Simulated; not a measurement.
## Stack of 1T-TiTe2 under H-SiSi-H chair, shifted by two thirds of the diagonal in a perpendicular field

Aim: how the stack of 1T-TiTe2 under H-SiSi-H chair, shifted by two thirds of the diagonal screens a field along its normal, and what the field does to its bands. A positive field points along +c.

Method: plane-wave DFT, LDA, built-in PAW, in the first sound run; inputs show where later runs differ.

### Step 1. Set-up

The cell holds 7 atoms: 2 Te, 1 Ti, 2 H and 2 Si. Cell: a = 3.707 Å, b = 3.706 Å, c = 51.156 Å, α = 90.0°, β = 90.0°, γ = 120.0°. Regions: layer 1: 1T-TiTe2, 3 atoms (2 Te and 1 Ti); layer 2: H-SiSi-H chair, 4 atoms (2 H and 2 Si). Vacuum lies along c.

### Step 2. Relaxing the slab

The starting cell is a guess, so the in-plane lattice and the atoms are relaxed first, with the slab cut off from its images along the normal.

The input, input.yaml:

```yaml
crystal:
  lattice:
    - [3.7065, 0.0, 0.0]
    - [-1.85325, 3.2099231591, 0.0]
    - [0.0, 0.0, 51.1559216553]
  atoms:
    - { symbol: Te, position: [0.6666666667, 0.3333333333, 0.4017130243] }
    - { symbol: Ti, position: [0.0, 0.0, 0.4376416279] }
    - { symbol: Te, position: [0.3333333333, 0.6666666667, 0.4735702314] }
    - { symbol: H, position: [0.3333333333, 0.6666666667, 0.5283048527] }
    - { symbol: Si, position: [0.3333333333, 0.6666666667, 0.5560631249] }
    - { symbol: Si, position: [0.0, 0.0, 0.5705287034] }
    - { symbol: H, position: [0.0, 0.0, 0.5982869757] }
  periodic: [true, true, false]
kpoints:
  mp_grid: { grid: [12, 12, 1] }
hamiltonian:
  xc: lda
scf:
  occupations: { method: fermi_dirac, width: 0.05 }
  convergence: { dr2_threshold: 1.0e-09 }
relax:
  f_tol: 0.004
  max_steps: 90
  cell: {}
output:
  write_potential: true
  write_density: true
  volumetric_format: npy
```

Launch:

```
dft run input.yaml --threads 4 --pin off --max-ram 6144MiB --backend cpu --events-out ev --progress --plain --runs-dir out
```

Numbers of over 12 decimals in the logs are rounded to 6 here.

What it wrote:

```text
Warning: relax.cell: scf.convergence.dr2_threshold = 1e-9 eV is looser than the 1.7402546024e-10 eV advised for a relaxation that steers and ends on the stress (1e-10 eV for each atom of the cell: 7, times the square of relax.cell.stress_2d_tol = 0.05 N/m over 20.1 Å (the atoms' height at the walk's start and 5 Å past either face), 2.493e-2 GPa, over a crystal's default 0.05). What an SCF threshold leaves in a stress goes as its square root, and in the free energy as the threshold itself, and one threshold admits the most on a small cell: [figures from the program's tests cut] Set scf.convergence.dr2_threshold to 1.7402546024e-10 eV or tighter. [rest of the remark cut]
Engine: dft, x86_64-unknown-linux-gnu
Pseudopotentials: kind: paw
Pseudopotential: Te, paw, valence charge 16, recommended cutoff 420 eV (normal), Te.paw
Pseudopotential: Ti, paw, valence charge 12, recommended cutoff 420 eV (normal), Ti.paw
Pseudopotential: H, paw, valence charge 1, recommended cutoff 420 eV (normal), H.paw
Pseudopotential: Si, paw, valence charge 4, recommended cutoff 420 eV (normal), Si.paw
Functional definition: SPW92
  exchange = slater_x
  correlation = pw_c
Crystal: 7 atoms, lattice volume = 608.632 Å³
Basis set: ecut = 420 eV, 11919 PW (Γ)
Bands: 34, of which v1, the nominal top of the filled ones, is band 27 counted from 1 (26 counted from 0)
Symmetry: 6 space group operations
Space group: P3m1 (ITA 156), of the structure as read, at distance tolerance 8.5e-5 Å
k-points: 19 of 144 (time reversal used)
Non-local potential: Te, projectors of the file, l = 0: 2, l = 1: 2, l = 2: 2, l = 3: 2
Non-local potential: Ti, projectors of the file, l = 0: 3, l = 1: 2, l = 2: 3, l = 3: 1
Non-local potential: H, projectors of the file, l = 0: 2, l = 1: 1
Non-local potential: Si, projectors of the file, l = 0: 2, l = 1: 2, l = 2: 2
PAW form: soft (Blöchl's): semilocal exchange-correlation on the pseudo side does not see the compensation charge
PAW frozen core: Te, regenerated for the run's functional, and the local potential with it (the file was generated under x = pbe(κ = 0.804, μ = 0.219515), c = pbe(β = 0.066725))
PAW frozen core: Ti, regenerated for the run's functional, and the local potential with it (the file was generated under x = pbe(κ = 0.804, μ = 0.219515), c = pbe(β = 0.066725))
PAW frozen core: Si, regenerated for the run's functional, and the local potential with it (the file was generated under x = pbe(κ = 0.804, μ = 0.219515), c = pbe(β = 0.066725))
PAW one-centre angular grid: Te, 590 points (default); XC on 64 Gauss nodes
PAW one-centre angular grid: Ti, 590 points (default); XC on 64 Gauss nodes
PAW one-centre angular grid: H, 110 points (default); XC on 64 Gauss nodes
PAW one-centre angular grid: Si, 110 points (default); XC on 64 Gauss nodes
Initial density: superposition of atomic densities (neutral atoms: chi_scale 0, normalization atom), corrected by the library's trained network
Initial wavefunctions: pseudopotential atomic-orbital guess
Functional: x = slater, c = lda
SCF iter   1: F=—  HF=-17354.438687 eV  |F-HF|=—  |Δ(HF+E_count)|=         —  Δρ=3.25e-3  dr2=5.71e-2  ethr=1.77e-3  ⟨swp⟩=15.2  Hψ=4503  notcnv=0
preconditioner: auto → LDOS  [metal: Δε(μ)=0.062 eV  Ē_g=6.815 eV  σ=0.050 eV  W_gap=0.30  n_scr=28 (ndim 8)  ℏωp=7.7 eV  f_vac=0.743  D(μ)=1.50/eV (n_scr^D=10)  β→1.0]
SCF iter   2: F=—  HF=-17354.438705 eV  |F-HF|=—  |Δ(HF+E_count)|=   1.77e-5  Δρ=2.28e-3  dr2=2.57e-1  ethr=1.06e-4  ⟨swp⟩=3.9  Hψ=1496  notcnv=0  defer=12
SCF iter   3: F=—  HF=-17354.424827 eV  |F-HF|=—  |Δ(HF+E_count)|=   1.39e-2  Δρ=5.03e-4  dr2=6.22e-3  ethr=1.06e-4  ⟨swp⟩=3.4  Hψ=1016  notcnv=0  defer=12
SCF iter   4: F=—  HF=-17354.426070 eV  |F-HF|=—  |Δ(HF+E_count)|=   1.24e-3  Δρ=5.43e-4  dr2=1.33e-2  ethr=1.15e-5  ⟨swp⟩=3.6  Hψ=1432  notcnv=0  defer=11
SCF iter   5: F=—  HF=-17354.424022 eV  |F-HF|=—  |Δ(HF+E_count)|=   2.05e-3  Δρ=2.41e-4  dr2=2.22e-3  ethr=1.15e-5  ⟨swp⟩=2.3  Hψ=794  notcnv=0  defer=11
SCF iter   6: F=—  HF=-17354.423601 eV  |F-HF|=—  |Δ(HF+E_count)|=   4.21e-4  Δρ=6.58e-5  dr2=1.54e-4  ethr=4.11e-6  ⟨swp⟩=2.8  Hψ=881  notcnv=0  defer=11
SCF iter   7: F=—  HF=-17354.423573 eV  |F-HF|=—  |Δ(HF+E_count)|=   2.73e-5  Δρ=1.20e-5  dr2=1.00e-5  ethr=2.84e-7  ⟨swp⟩=3.0  Hψ=940  notcnv=0  defer=11
SCF iter   8: F=—  HF=-17354.423571 eV  |F-HF|=—  |Δ(HF+E_count)|=   2.48e-6  Δρ=4.79e-6  dr2=1.89e-6  ethr=1.85e-8  ⟨swp⟩=2.9  Hψ=996  notcnv=0  defer=11
SCF iter   9: F=—  HF=-17354.423592 eV  |F-HF|=—  |Δ(HF+E_count)|=   2.09e-5  Δρ=1.74e-6  dr2=1.32e-7  ethr=3.50e-9  ⟨swp⟩=1.9  Hψ=858  notcnv=0  defer=11
SCF iter  10: F=—  HF=-17354.423592 eV  |F-HF|=—  |Δ(HF+E_count)|=   1.00e-8  Δρ=5.87e-7  dr2=2.16e-8  ethr=2.45e-10  ⟨swp⟩=2.2  Hψ=899  notcnv=0  defer=11
SCF iter  11: F=-17354.423592 eV  HF=-17354.423592 eV  |F-HF|=5.42e-10  |Δ(HF+E_count)|=   1.36e-9  Δρ=1.88e-7  dr2=7.68e-10  ethr=1.85e-12  ⟨swp⟩=11.2  Hψ=5238  notcnv=0
SCF 1 converged in 11 iterations: F = -17354.423592 eV  dr2 = 7.68e-10
  greatest PAW one-centre occupation: 0.999 electrons in one spin orbital (limit 2), on the Te atom at site 2 (counted from 0), in its partial waves of l = 2
relax step   1: F+E_penalty+E_count = -17354.42359180 eV  Δ(F+E_penalty+E_count) = +0.000e0 eV  max|allowed force component| = 1.618e0 eV/Å  Δτ_max = 0.0000 Å  P = -0.403 N/m  Ω = 608.632 Å³  fix = [c, alpha, beta]  reactions: c -0.000 N/m  (11 SCF iters, accepted)
Crystal: 7 atoms, lattice volume = 610.347 Å³
Basis set: ecut = 420 eV, 11967 PW (Γ)
Initial density: handed on by an earlier stage of this run
Initial wavefunctions: those handed on with the density
iter 1 solved again at ethr=1.50e-3 eV; its pass at ethr=3.10e-3 eV (dr2=8.09e-1 eV) is discarded
SCF iter   1: F=—  HF=-17354.746781 eV  |F-HF|=—  |Δ(HF+E_count)|=         —  Δρ=5.82e-3  dr2=8.14e-1  ethr=1.50e-3  ⟨swp⟩=1.3  Hψ=4272  notcnv=0
preconditioner: auto → LDOS  [metal: Δε(μ)=0.096 eV  Ē_g=6.856 eV  σ=0.050 eV  W_gap=0.45  n_scr=28 (ndim 8)  ℏωp=7.7 eV  f_vac=0.744  D(μ)=1.54/eV (n_scr^D=10)  β→1.0]
SCF iter   2: F=—  HF=-17354.750513 eV  |F-HF|=—  |Δ(HF+E_count)|=   3.73e-3  Δρ=5.40e-3  dr2=5.22e-1  ethr=1.50e-3  ⟨swp⟩=3.8  Hψ=1150  notcnv=0
SCF iter   3: F=—  HF=-17354.698457 eV  |F-HF|=—  |Δ(HF+E_count)|=   5.21e-2  Δρ=1.08e-3  dr2=4.06e-2  ethr=9.67e-4  ⟨swp⟩=3.6  Hψ=1185  notcnv=0  defer=11
SCF iter   4: F=—  HF=-17354.692568 eV  |F-HF|=—  |Δ(HF+E_count)|=   5.89e-3  Δρ=3.83e-4  dr2=5.72e-3  ethr=7.51e-5  ⟨swp⟩=3.7  Hψ=1257  notcnv=0  defer=15
[...]
SCF iter   8: F=—  HF=-17354.737745 eV  |F-HF|=—  |Δ(HF+E_count)|=   1.11e-6  Δρ=2.15e-6  dr2=2.64e-8  ethr=5.24e-10  ⟨swp⟩=2.8  Hψ=1079  notcnv=0  defer=13
SCF iter   9: F=—  HF=-17354.737746 eV  |F-HF|=—  |Δ(HF+E_count)|=   2.09e-7  Δρ=5.82e-7  dr2=5.09e-9  ethr=4.88e-11  ⟨swp⟩=3.0  Hψ=1101  notcnv=0  defer=13
SCF iter  10: F=-17354.737746 eV  HF=-17354.737746 eV  |F-HF|=1.63e-9  |Δ(HF+E_count)|=   1.31e-8  Δρ=1.80e-7  dr2=1.76e-10  ethr=1.85e-12  ⟨swp⟩=11.7  Hψ=4474  notcnv=0
SCF 3 converged in 10 iterations: F = -17354.737746 eV  dr2 = 1.76e-10
relax step   3: F+E_penalty+E_count = -17354.73774564 eV  Δ(F+E_penalty+E_count) = -4.616e-2 eV  max|allowed force component| = 2.064e-1 eV/Å  Δτ_max = 0.1146 Å  P = +0.631 N/m  Ω = 614.991 Å³  energy of the carried Pulay correction = -5.819e-4 eV  fix = [c, alpha, beta]  reactions: c +0.000 N/m  (10 SCF iters, accepted)
[...]
relax step   4: F+E_penalty+E_count = -17354.74206669 eV  Δ(F+E_penalty+E_count) = -4.321e-3 eV  max|allowed force component| = 1.972e-2 eV/Å  Δτ_max = 0.0185 Å  P = +0.143 N/m  Ω = 619.047 Å³  energy of the carried Pulay correction = -9.499e-4 eV  fix = [c, alpha, beta]  reactions: c +0.000 N/m  (9 SCF iters, accepted)
[...]
relax step   5: F+E_penalty+E_count = -17354.74211213 eV  Δ(F+E_penalty+E_count) = -4.544e-5 eV  max|allowed force component| = 6.602e-3 eV/Å  Δτ_max = 0.0089 Å  P = +0.014 N/m  Ω = 620.361 Å³  energy of the carried Pulay correction = -1.069e-3 eV  fix = [c, alpha, beta]  reactions: c +0.000 N/m  (7 SCF iters, accepted)
[...]
relax step   6: F+E_penalty+E_count = -17354.74210585 eV  Δ(F+E_penalty+E_count) = +6.277e-6 eV  max|allowed force component| = 1.238e-3 eV/Å  Δτ_max = 0.0015 Å  P = -0.001 N/m  Ω = 620.458 Å³  energy of the carried Pulay correction = -1.077e-3 eV  fix = [c, alpha, beta]  reactions: c -0.000 N/m  (7 SCF iters, accepted)
Initial wavefunctions: pseudopotential atomic-orbital guess (no wavefunctions were taken with the density)
iter 1 solved again at ethr=5.52e-7 eV; its pass at ethr=3.10e-3 eV (dr2=2.98e-4 eV) is discarded
SCF iter   1: F=—  HF=-17354.741296 eV  |F-HF|=—  |Δ(HF+E_count)|=         —  Δρ=8.06e-5  dr2=1.08e-6  ethr=5.52e-7  ⟨swp⟩=5.3  Hψ=6761  notcnv=0
preconditioner: auto → LDOS  [metal: Δε(μ)=0.057 eV  Ē_g=6.834 eV  σ=0.050 eV  W_gap=0.28  n_scr=28 (ndim 8)  ℏωp=7.6 eV  f_vac=0.741  D(μ)=1.38/eV (n_scr^D=10)  β→1.0]
SCF iter   2: F=—  HF=-17354.743215 eV  |F-HF|=—  |Δ(HF+E_count)|=   1.92e-3  Δρ=7.83e-6  dr2=1.01e-6  ethr=2.00e-9  ⟨swp⟩=3.9  Hψ=1573  notcnv=0
SCF iter   3: F=—  HF=-17354.743204 eV  |F-HF|=—  |Δ(HF+E_count)|=   1.10e-5  Δρ=5.12e-6  dr2=5.15e-7  ethr=1.87e-9  ⟨swp⟩=3.5  Hψ=1279  notcnv=0
SCF iter   4: F=—  HF=-17354.743215 eV  |F-HF|=—  |Δ(HF+E_count)|=   1.09e-5  Δρ=1.90e-6  dr2=5.78e-8  ethr=9.53e-10  ⟨swp⟩=2.1  Hψ=748  notcnv=0
SCF iter   5: F=—  HF=-17354.743215 eV  |F-HF|=—  |Δ(HF+E_count)|=   3.95e-8  Δρ=6.76e-7  dr2=2.42e-8  ethr=1.07e-10  ⟨swp⟩=3.1  Hψ=1022  notcnv=0
SCF iter   6: F=-17354.743215 eV  HF=-17354.743215 eV  |F-HF|=8.70e-8  |Δ(HF+E_count)|=   8.60e-8  Δρ=1.73e-7  dr2=9.38e-10  ethr=1.85e-12  ⟨swp⟩=14.8  Hψ=5661  notcnv=0
SCF 7 converged in 6 iterations: F = -17354.743215 eV  dr2 = 9.38e-10
relax step   7: F+E_penalty+E_count = -17354.74321469 eV  Δ(F+E_penalty+E_count) = -1.109e-3 eV  max|allowed force component| = 1.102e-3 eV/Å  Δτ_max = 0.0000 Å  P = +0.008 N/m  Ω = 620.458 Å³  fix = [c, alpha, beta]  reactions: c +0.000 N/m  stress off target by 7.97e-3 N/m on what of the cell is left free  SCF on the basis re-selected at this cell (its energy is not comparable with the rows above)  (6 SCF iters)
basis re-selected at this cell: Δ(F+E_penalty+E_count) = -1.109e-3 eV, ΔP = +0.009 N/m vs the last step (what re-selecting the basis moved, of the pressure what is left beyond the Pulay correction that the steps carried, after the strain that the cell walked since its last selection, with what the two solves' SCF thresholds leave and, on support functions, any second-order correction that the steps lacked; it is no measure of the basis error at this ecutwfc). The dense FFT grid was sized anew with the basis: this SCF ran on 27×27×360 points, the steps before it on 25×25×360, so part of this shift can come from that change (see relax.cell in the input reference). [rest of the remark cut]
WARN: The output density's exchange-correlation potential varies sharply where the density is thin. Do not read a vacuum level from v_tot or v_xc, or from such a field of the output density. On a cell that repeats whose density bears no net charge and no dipole along the vacuum's axis use v_es (v_loc + v_h of the components); under efield.dipole_correction with no amplitude use v_es + v_field, which holds any externa [...]
SCF converged after 6 iterations
Free energy (F): -17354.743215 eV
Harris-Foulkes:  -17354.743215 eV  (|F-HF|=8.70e-8)
Internal energy: -17354.731847 eV  (E = F + TS)
E sigma→0 (E₀):  -17354.737531 eV
Entropy (-TS):   -0.011368 eV (-1.624 meV/atom)
Fermi energy:    -5.041945 eV
--- Per-component energies (eV) ---
  E_band       = -1430.964680
  E_kinetic    = 744.161285
  E_local      = -212413.094318  (includes V_loc(G=0)·N_el)
  E_nonlocal   = -539.015236
  E_hartree    = 106085.006966
  E_xc         = -471.499844
  E_vxc        = -448.473692  (∫ρ·V_xc dr)
  E_paw        = -10993.065764  (= ΣΔE_a)
  E_vpaw       = -944.548093  (= ΣTr[D̂ρ^β])
  E_aug_tail   = -0.002546  (compensation charges beyond the density's cutoff)
  E_ewald      = 100230.925677
  E_core_change = 1.851934  (= ΣΔE_core)
  E_smearing   = -0.011368  (= −TS)
  E_closure    = 0.000000  (closes the sum)
  Σ components = -17354.743215   (vs F -17354.743215, Δ=0.00e0)
--- Forces (eV/Å), atoms counted from 1 ---
  atom   1  Te     0.00000000     0.00000000    -0.00037311
  atom   2  Ti     0.00000000    -0.00000000     0.00061850
  atom   3  Te     0.00000000    -0.00000000    -0.00011778
  atom   4  H      0.00000000    -0.00000000     0.00067725
  atom   5  Si     0.00000000     0.00000000     0.00113640
  atom   6  Si     0.00000000    -0.00000000    -0.00081052
  atom   7  H      0.00000000     0.00000000    -0.00089263
  max |Σ_I F_I| component: 2.38e-4 eV/Å
--- 2D stress c σ (N/m, compression-positive) ---
        0.007971      -0.000000      -0.000000
        0.000000       0.007971       0.000000
       -0.000000       0.000000       0.000000
  P = ½ c Tr σ = 0.0080 N/m
--- Band table (eV; the first three rows and the last of 19) ---
  k-point 0: bands = [... 23 lower, -5.0790, -5.0790, -4.6450, -4.6450, -4.4676, -3.8826, -3.8826, -2.5557, ... 3 higher]
  k-point 1: bands = [... 23 lower, -5.7410, -5.2554, -5.1059, -4.8802, -4.5551, -3.8426, -3.7220, -2.2029, ... 3 higher]
  k-point 2: bands = [... 23 lower, -6.2482, -5.7427, -5.6469, -5.2676, -4.6682, -3.7612, -3.5629, -2.5817, ... 3 higher]
  k-point 18: bands = [... 23 lower, -8.3637, -7.6991, -6.9169, -6.8594, -4.0709, -3.7954, -3.7924, -2.5178, ... 3 higher]
  the weakly bound empty levels are not read free of the cell's end (no_gap_told)
--- Relaxed structure (6 steps of the walk, 6 accepted, 1 SCFs on fresh bases) ---
  F+E_penalty+E_count = -17354.74321469 eV   max|allowed force component| = 1.102e-3 eV/Å   (the final SCF, on the basis selected at the relaxed cell)
  cell:  # Å, volume = 620.4579 Å³
    - [3.742337, 0, 0]
    - [-1.871168, 3.240959, 0]
    - [0, 0, 51.1559216553]
  atoms:
    - { symbol: Te, position: [0.666667, 0.333333, 0.403384] }
    - { symbol: Ti, position: [-4.540055169872147e-17, -4.79869778568957e-17, 0.436313] }
    - { symbol: Te, position: [0.333333, 0.666667, 0.469163] }
    - { symbol: H, position: [0.333333, 0.666667, 0.527376] }
    - { symbol: Si, position: [0.333333, 0.666667, 0.556840] }
    - { symbol: Si, position: [-3.9228005241455544e-17, -4.6429866799576987e-17, 0.571840] }
    - { symbol: H, position: [-3.550094528407907e-17, -4.548966386856637e-17, 0.601193] }
```

The job ended after 57 s (4 threads of Intel Xeon Platinum 8488C (Sapphire Rapids), shared host; peak memory 1.1 GiB).

Step by step:

| step | energy less that of the first step (eV) | largest force component (eV/Å) | volume (Å³) |
| --- | --- | --- | --- |
| 1 | 0.0000 | 1.6179 | 608.63 |
| 2 | -0.2680 | 0.6736 | 610.35 |
| 3 | -0.3142 | 0.2064 | 614.99 |
| 4 | -0.3185 | 0.0197 | 619.05 |
| 5 | -0.3185 | 0.0066 | 620.36 |
| 6 | -0.3185 | 0.0012 | 620.46 |
| 7* | -0.3196 | 0.0011 | 620.46 |

Relaxation steps marked * repeat the geometry before them on a plane-wave basis chosen anew for their cell, so energy and pressure can jump there.

The run keeps the 6 symmetry operations that it works with, so distortions that break them were not tested.

| cell as run | before | after | change |
| --- | --- | --- | --- |
| a (Å) | 3.707 | 3.742 | +1.0 % |
| b (Å) | 3.706 | 3.742 | +1.0 % |

The atoms that moved most (Å, along periodic axes as changes of fractional coordinates times the final cell, across vacuum about the mean position):

| atom | dx | dy | dz | length |
| --- | --- | --- | --- | --- |
| Te3 | 0.000 | 0.000 | -0.225 | 0.225 |
| H7 | 0.000 | 0.000 | 0.149 | 0.149 |
| Te1 | 0.000 | 0.000 | 0.085 | 0.085 |
| Ti2 | 0.000 | 0.000 | -0.068 | 0.068 |
| Si6 | 0.000 | 0.000 | 0.067 | 0.067 |
| H4 | 0.000 | 0.000 | -0.048 | 0.048 |
| Si5 | 0.000 | 0.000 | 0.040 | 0.040 |

Numbers from this step:

| Property | Result |
| --- | --- |
| energy at zero smearing | -17354.7375 eV |

The lattice constant a goes from 3.707 to 3.742 Å.

(Continued in part 2 of 3.)

[Logs are printed without paths, hosts, clocks, repeated set-up lines and the standing remarks that a program may print on its own settings, such as how far it seeks lower states.]

[Hosts, paths, dates, database ids (printed as entryN), source tags and the programs' standing remarks are cut or masked in the printed files.]

[Maps of the electrostatic potential energy from the program leave out the sawtooth potential of an applied field or a dipole correction, so their vacuum need not be flat; planar profiles and work functions include it.]
